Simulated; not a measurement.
# TiC/GaN/TaC: conductance against the thickness of the layer, part 3 of 7

Wanted: T(E), the conductance and its decay constant for TiC/GaN/TaC. The lower electrode is TiC rock salt(111), the upper one TaC rock salt(111); the barrier is GaN wurtzite(0001) (whole bilayers). In the first transport cell, after relaxation, the nearest pair of electrode and barrier is C–N at 3.14 Å, at a slant, too long for a bond, at the lower face and C–Ga at 2.52 Å, at a slant, at the upper one. A gap without bonds adds to the barrier. All share a net of side 3.062 Å, which strains the lower electrode by +0.0 %, the upper one by -3.3 % and the barrier by -4.9 %, against typed lattice constants near PBE's. The first steps treat the bulk electrodes alone.

PBE DFT, plane waves, PAW files (the session's first sound run).

So far. Step 4 (Relaxing the interfaces): The largest force component on a free atom ends at 0.037 eV/Å. At one or more of this run's solves the program warned of density in the dipole ramp over its bound, where dipole, forces and levels can be off.

**5. T(E) of the junction**

This step: PBE DFT, plane waves, PAW files; ballistic transmission by layer matching between semi-infinite leads.

System of this step: TiC/GaN/TaC. The cell holds 38 atoms: 16 C, 7 Ti, 4 N, 4 Ga and 7 Ta. Its edges and angles: a = 3.062 Å, b = 3.062 Å, c = 62.603 Å, α = 90.0°, β = 90.0°, γ = 120.0°. Regions: left electrode, 15 atoms (8 C and 7 Ti); barrier, 8 atoms (4 N and 4 Ga); right electrode, 15 atoms (8 C and 7 Ta). Vacuum lies along c.

The relaxed core is set between ideal electrode layers (this cell holds 8 atomic planes between the electrodes; where that differs from the relaxed slab, whole periods were copied in or cut out without a new relaxation), which the solver continues as semi-infinite leads. A wide energy window on a coarse mesh (12×12) shows where the Fermi level lies against the barrier's bands; the projected density of states shows how far the metals' states reach in.

The input, input.yaml:

```yaml
crystal:
  lattice:
    - [3.062, 0.0, 0.0]
    - [-1.531, 2.6517697864, 0.0]
    - [0.0, 0.0, 62.6029908949]
  atoms:
    - { symbol: C, position: [0.66666667, 0.33333333, 0.1118157439] }
    - { symbol: Ti, position: [0.0, 0.0, 0.131804399] }
    - { symbol: C, position: [0.33333333, 0.66666667, 0.1517930541] }
    - { symbol: Ti, position: [0.66666667, 0.33333333, 0.1717817092] }
    - { symbol: C, position: [0.0, 0.0, 0.1917703642] }
    - { symbol: Ti, position: [0.33333333, 0.66666667, 0.2117590193] }
    - { symbol: C, position: [0.66666667, 0.33333333, 0.2317476744] }
    - { symbol: Ti, position: [0.0, 0.0, 0.2517363294] }
    - { symbol: C, position: [0.33333333, 0.66666667, 0.2717249845] }
    - { symbol: Ti, position: [0.66666667, 0.33333333, 0.2917136396] }
    - { symbol: C, position: [0.0, 0.0, 0.3117022947] }
    - { symbol: Ti, position: [0.33333333, 0.66666667, 0.3316909497] }
    - { symbol: C, position: [0.66666667, 0.33333333, 0.3516796048] }
    - { symbol: Ti, position: [0.0, 0.0, 0.3716682599] }
    - { symbol: C, position: [0.33333333, 0.66666667, 0.385153436] }
    - { symbol: "N", position: [0.66666667, 0.33333333, 0.4266178114] }
    - { symbol: Ga, position: [0.0, 0.0, 0.4356298749] }
    - { symbol: "N", position: [0.0, 0.0, 0.4681869115] }
    - { symbol: Ga, position: [0.66666667, 0.33333333, 0.4792180489] }
    - { symbol: "N", position: [0.66666667, 0.33333333, 0.5109147157] }
    - { symbol: Ga, position: [0.0, 0.0, 0.52223399] }
    - { symbol: "N", position: [0.0, 0.0, 0.5537717869] }
    - { symbol: Ga, position: [0.66666667, 0.33333333, 0.56644778] }
    - { symbol: C, position: [0.0, 0.0, 0.5951906269] }
    - { symbol: Ta, position: [0.33333333, 0.66666667, 0.6133469765] }
    - { symbol: C, position: [0.66666667, 0.33333333, 0.6344883057] }
    - { symbol: Ta, position: [0.0, 0.0, 0.6556296349] }
    - { symbol: C, position: [0.33333333, 0.66666667, 0.6767709641] }
    - { symbol: Ta, position: [0.66666667, 0.33333333, 0.6979122933] }
    - { symbol: C, position: [0.0, 0.0, 0.7190536225] }
    - { symbol: Ta, position: [0.33333333, 0.66666667, 0.7401949517] }
    - { symbol: C, position: [0.66666667, 0.33333333, 0.7613362809] }
    - { symbol: Ta, position: [0.0, 0.0, 0.7824776101] }
    - { symbol: C, position: [0.33333333, 0.66666667, 0.8036189393] }
    - { symbol: Ta, position: [0.66666667, 0.33333333, 0.8247602685] }
    - { symbol: C, position: [0.0, 0.0, 0.8459015977] }
    - { symbol: Ta, position: [0.33333333, 0.66666667, 0.8670429269] }
    - { symbol: C, position: [0.66666667, 0.33333333, 0.8881842561] }
kpoints:
  mp_grid: { grid: [12, 12, 1] }
scf:
  occupations: { method: fermi_dirac, width: 0.1 }
  max_iter: 150
hamiltonian:
  xc: pbe
output:
  transmission:
    kmesh: [12, 12]
    e_range: [-4, 2]
    de: 0.1
    leads: [[6, 8], [30, 32]]
  dos: { projected: true, e_range: [-6, 5], de: 0.05 }
  write_potential: true
  write_density: true
  volumetric_format: npy
  elf: true
```

Started as:

```
> dft run input.yaml --threads 4 --pin off --max-ram 12288MiB --backend cpu --events-out ev --progress --plain --runs-dir out
```

Numbers of over 12 decimals in the logs are rounded to 6 here.

Output:

```text
[...]
Crystal: 38 atoms, lattice volume = 508.319 Å³
Basis set: ecut = 420 eV, 9857 PW (Γ)
Bands: 194, of which v1, the nominal top of the filled ones, is band 156 counted from 1 (155 counted from 0)
Symmetry: 6 space group operations
[...]
k-points: 19 of 144 (time reversal used)
[...]
SCF iter   1: F=—  HF=-107713.324907 eV  |F-HF|=—  |Δ(HF+E_count)|=         —  Δρ=1.59e-2  dr2=2.39e2  ethr=1.77e-3  ⟨swp⟩=7.0  Hψ=16840  notcnv=0  defer=52
[...]
SCF iter  12: F=-107712.734049 eV  HF=-107712.734049 eV  |F-HF|=2.05e-8  |Δ(HF+E_count)|=   1.48e-8  Δρ=1.49e-6  dr2=2.66e-8  ethr=3.22e-11  ⟨swp⟩=12.5  Hψ=10627  notcnv=0
SCF 1 converged in 12 iterations: F = -107712.734049 eV  dr2 = 2.66e-8
[...]
transmission: 108 of 1064 steps passed
transmission: 216 of 1064 steps passed
[...]
transmission: 1064 of 1064 steps passed
WARN: The output density's exchange-correlation potential varies sharply where the density is thin. Do not read a vacuum level from v_tot or v_xc, or from such a field of the output density. On a cell that repeats whose density bears no net charge and no dipole along the vacuum's axis use v_es (v_loc + v_h of the components); under efield.dipole_correction with no amplitude use v_es + v_field, which holds any externa [...]
SCF converged after 12 iterations
Free energy (F): -107712.734049 eV
[...]
Internal energy: -107712.220353 eV  (E = F + TS)
E sigma→0 (E₀):  -107712.477201 eV
Entropy (-TS):   -0.513696 eV (-13.518 meV/atom)
Fermi energy:    10.685896 eV
[...]
--- Band table (eV; the first three rows and the last of 19) ---
  k-point 0: bands = [... 152 lower, 11.0170, 11.0170, 11.0748, 11.0748, 11.1625, 11.1625, 11.2078, 11.2097, ... 34 higher]
  k-point 1: bands = [... 152 lower, 10.7967, 10.9006, 11.0212, 11.0214, 11.1170, 11.1522, 11.2178, 11.2732, ... 34 higher]
  k-point 2: bands = [... 152 lower, 10.5679, 10.6220, 10.6250, 10.6449, 10.8170, 10.9421, 11.1374, 11.2039, ... 34 higher]
  k-point 18: bands = [... 152 lower, 10.4355, 10.4451, 10.4541, 11.0353, 11.7738, 11.7853, 11.7936, 12.2000, ... 34 higher]
--- Transmission ---
  basis      : 73 plane waves across, 56 finite elements along
  points     : 19, standing for a mesh of 12 x 12
  energies   : 61 from -4.000000 to 2.000000 eV about the Fermi level, 0.100000 eV apart; the leads are filled to 0.000000 eV, and channels, transmission and decay are at 0.000000 eV
  crystal 0  : C1Ti1, at the sites [6, 8], period 2.5027 Å, over 17.52 Å; its Hamiltonian steps by up to 24.1 meV
    offset         : up to 0.0000 Å between an atom of the period and one for which it stands
    channels       : 3.333333e-1 a spin
    conductance    : none, the energies end too early or step too widely for 300 K: set another output.transmission.e_range or a lower de, or, where they end at an eighth of basis.ecutwfc, a higher one
    slowest decay  : 0.0640 /Å at (0.3333, 0.0833)
  crystal 1  : Ta1C1, at the sites [30, 32], period 2.6470 Å, over 18.53 Å; its Hamiltonian steps by up to 14.8 meV
[...]
channels       : 1.208333e0 a spin
[...]
slowest decay  : 0.3231 /Å at (0.3333, 0.3333)
  junction   : crystal 0 to crystal 1, 15.86 to 46.21 Å
    transmission   : 4.044832e-2 a spin
[...]
```

Run time: 3.3 min. Hardware: 4 threads of Arm Neoverse V1, shared host; peak memory 3.5 GiB; 13 min of CPU time.

Reading the cycles: dr2 is the Hartree energy of the density residual (eV), the measure of convergence; HF is the Harris–Foulkes estimate of the energy, which meets the free energy F at convergence.

This run has no spin polarisation although its electron count is odd.

Numbers from this step:

| Property | Result |
| --- | --- |
| free energy | -107712.7340 eV |
| Fermi energy | 10.69 eV |
| level to which the leads are filled | 0 eV from the Fermi level |
| transmission at the Fermi level (a spin, zone mean) | 0.04045 |
| channels of the lower lead | 0.3333 |
| channels of the upper lead | 1.208 |
| potential step in the lower lead | 24.1 meV |
| potential step in the upper lead | 14.8 meV |

One spin. Table of transmission, zone mean by energy, zero at the Fermi level:

```
energy (eV)  transmission, zone mean
      -4.00                   0.0774
      -3.80                   0.0523
      -3.70                   0.0984
      -3.50                    0.149
      -3.40                    0.148
      -3.30                    0.232
      -3.20                    0.138
      -3.00                    0.139
      -2.90                   0.0595
      -2.70                    0.128
      -2.50                   0.0873
      -2.40                   0.0612
      -2.20                   0.0892
      -2.10                    0.138
      -1.90                   0.0825
      -1.70                    0.137
      -1.60                    0.111
      -1.40                   0.0849
      -1.20                    0.137
      -1.10                   0.0365
      -0.90                   0.0425
      -0.80                   0.0317
      -0.60                   0.0252
      -0.40                   0.0135
      -0.30                   0.0163
      -0.10                   0.0328
       0.00                   0.0404
       0.10                   0.0452
       0.20                   0.0196
       0.40                  0.00353
       0.50                  0.00617
       0.70                  0.00139
       0.90                   5.4e-4
       1.00                   4.2e-4
       1.20                   3.0e-4
       1.40                   2.7e-4
       1.50                   3.1e-4
       1.70                  0.00145
       1.80                  0.00128
       2.00                  0.00142
```

One spin. The open channels, zone mean by energy, zero at the Fermi level:

```
energy (eV)  lower lead  upper lead
      -4.00        1.15        1.42
      -3.70       0.986        1.21
      -3.40       0.590           1
      -3.10        1.01       0.833
      -2.90        1.19       0.667
      -2.60        1.60       0.542
      -2.30        2.10       0.458
      -2.00        1.94       0.375
      -1.70        1.48       0.556
      -1.40        1.33       0.576
      -1.10       0.958       0.812
      -0.90       0.875       0.896
      -0.60       0.542       0.944
      -0.30       0.375           1
       0.00       0.333        1.21
       0.30         0.5        1.29
       0.60       0.583        1.33
       0.90       0.938        1.47
       1.10       0.965        1.76
       1.40       0.965        1.85
       1.70        1.43        1.68
       2.00        1.35        1.97
```

Transmission over k1 and k2. At 0.0000 eV from the Fermi level.

Values, 12 rows by 12 columns:
```
0.000 0.009 0.000 0.000 0.000 0.000 0.009 0.000 0.000 0.000 0.000 0.000
0.000 0.000 0.007 0.000 0.000 0.000 0.007 0.000 0.000 0.000 0.000 0.000
0.000 0.000 0.000 0.137 0.000 0.000 0.137 0.000 0.000 0.000 0.000 0.000
0.000 0.000 0.000 0.000 0.135 0.000 0.135 0.000 0.000 0.000 0.000 0.000
0.000 0.000 0.000 0.000 0.000 0.556 0.556 0.000 0.000 0.000 0.000 0.000
0.022 0.009 0.007 0.137 0.135 0.556 0.691 0.556 0.135 0.137 0.007 0.009
0.000 0.000 0.000 0.000 0.000 0.000 0.556 0.556 0.000 0.000 0.000 0.000
0.000 0.000 0.000 0.000 0.000 0.000 0.135 0.000 0.135 0.000 0.000 0.000
0.000 0.000 0.000 0.000 0.000 0.000 0.137 0.000 0.000 0.137 0.000 0.000
0.000 0.000 0.000 0.000 0.000 0.000 0.007 0.000 0.000 0.000 0.007 0.000
0.000 0.000 0.000 0.000 0.000 0.000 0.009 0.000 0.000 0.000 0.000 0.009
0.022 0.000 0.000 0.000 0.000 0.000 0.022 0.000 0.000 0.000 0.000 0.000
```
Columns: k1 (b1) from -0.5 to 0.417; rows upwards: k2 (b2) from -0.5 to 0.417.

Open channels of the lower lead over k1 and k2. At 0.0000 eV from the Fermi level.

Ten even steps from '_' (0.00) to '@' (3.00):
```
__--________--__________
____--______--__________
______--____--__________
________--__--__________
__________@@@@__________
----------@@@@@@--------
____________@@@@________
____________--__--______
____________--____--____
____________--______--__
____________--________--
--__________--__________
```
Columns: k1 (b1) from -0.5 to 0.417; rows upwards: k2 (b2) from -0.5 to 0.417.

Open channels of the upper lead over k1 and k2. At 0.0000 eV from the Fermi level.

Ten even steps from '0' (0.00) to '9' (3.00):
```
333663333333
333333333303
663333336633
363363633633
333336633333
333366966333
333333663333
333633636336
633663333336
330333333333
333333336633
333633333633
```
Columns: k1 (b1) from -0.5 to 0.417; rows upwards: k2 (b2) from -0.5 to 0.417.

Projected DOS an atom over height of the atomic layer and energy from the Fermi level. Layers: C Ti C Ti C Ti C Ti C Ti C Ti C Ti C N Ga N Ga N Ga N Ga C Ta C Ta C Ta C Ta C Ta C Ta C Ta C; projections on atoms miss part of the total, and the computed bands can run out at the top of the range; a column is the mean of 3 neighbouring layers, the last of those left over.

Ten even steps from '_' (0.00 states/eV) to '@' (1.70 states/eV), each cell a mean:
```
==##==##..____..++--++--==
::++--++..______--::==::--
..--::--________::::--..::
..::::::________::::--::..
..::..::________::::--..::
..........______::..::::::
**......++::____........--
::____..****____........++
==......--==..::....::..==
::........--..==::....__::
--::::::..--::--..__..__==
==--------==----..______::
==++**++====::::..______::
++%%####==::--::..____..--
==++****++::::::........++
::::--::==::::--::........
::------::::::::--::::::..
::::--::::..::::++----++--
..::::::........####**##::
__......__......++@@@@##..
__________::....::----==..
__________::::..::::::::__
```
Columns: height of the atomic layer (Å) from 8.25 to 54.9 (not evenly spaced); rows upwards: energy from the Fermi level (eV) from -6 to 2.8.

Valence density in the ca plane at fractional y = 0.000, with atoms of Ti and C and Ga and N and Ta within 0.2 Å of it. It is the smooth field of the valence electrons, not physical close to the nuclei.

Ten steps, logarithmic in the rise over the least value, from '0' (0 e/Å³) to '9' (36 e/Å³), each cell a mean:
```
33321000014665200000137852234431000137852244
22221000112443100000013321123321000113321123
11111111111111110000111100001111000111100001
00011111111111110000111100000111001111000000
11111111111111110000111100000111000111100000
12111111111222100000012210012211000112110012
23321000013554100000025631134421000125631234
33331000014676200000138962245431000148962245
```
Columns run along c (16.0 Å, from fractional 0.30 to 0.56 of the cell), rows up along a (3.1 Å). Atoms in or near the plane, at fractional coordinates: C at (0.31, 0.00), Ti at (0.37, 0.00), Ga at (0.44, 0.00), N at (0.47, 0.00), Ga at (0.52, 0.00), N at (0.55, 0.00).

Electrostatic potential energy in the ca plane at fractional y = 0.000, with atoms of Ti and C and Ga and N and Ta within 0.2 Å of it. With pseudopotentials it is smooth inside the atoms' cores, unlike the true potential.

Ten even steps from '0' (-27 eV) to '9' (17 eV), each cell a mean:
```
99999999999999999998510015888886001788887400
99999999999999999998742247888887656788888631
99999999999999999998877778887667888766788876
99999999999999999988888888776556888655778888
99999999999999999998888888877557888655778888
99999999999999999998864467888777777777888764
99999999999999999998620026888887314788888510
99999999999999999998510004888885000688987300
```
Columns run along c (16.0 Å, from fractional 0.00 to 0.26 of the cell; values clipped at the 3rd and 97th percentile), rows up along a (3.1 Å). Atoms in or near the plane, at fractional coordinates: Ti at (0.13, 0.00), C at (0.19, 0.00), Ti at (0.25, 0.00).

ELF in the ca plane at fractional y = 0.000, with atoms of Ti and C and Ga and N and Ta within 0.2 Å of it. It is the smooth field of the valence electrons, not physical close to the nuclei.

Ten even steps from '0' (0.03) to '9' (0.81), each cell a mean:
```
21379648952220373650000012000159758830012000
31137999621243146422310022212237999620122212
51012674101377411268620146542113554211356532
52210121012389743799820268863100112222478852
52111342011378622589720257753101222211367752
41015897310365212235520134322125886421144322
21269889831231276631110012101249999730012101
12489317962110450450000012010159517830012010
```
Columns run along c (16.0 Å, from fractional 0.28 to 0.53 of the cell), rows up along a (3.1 Å). Atoms in or near the plane, at fractional coordinates: C at (0.31, 0.00), Ti at (0.37, 0.00), Ga at (0.44, 0.00), N at (0.47, 0.00), Ga at (0.52, 0.00).

At the Fermi level the transmission is 0.040, as a zone mean for one spin on this coarse mesh. At the Fermi level the layers of this cell's barrier hold from 0.024 to 1.6 states an eV and atom. In the worse lead the potential repeats within 24.1 meV, which the program lets pass.

(Continued in part 4 of 7.)

[Logs are printed without paths, hosts, clocks, repeated set-up lines and the standing remarks that a program may print on its own settings, such as how far it seeks lower states.]

[Hosts, paths, dates, database ids (printed as entryN), source tags and the programs' standing remarks are cut or masked in the printed files.]
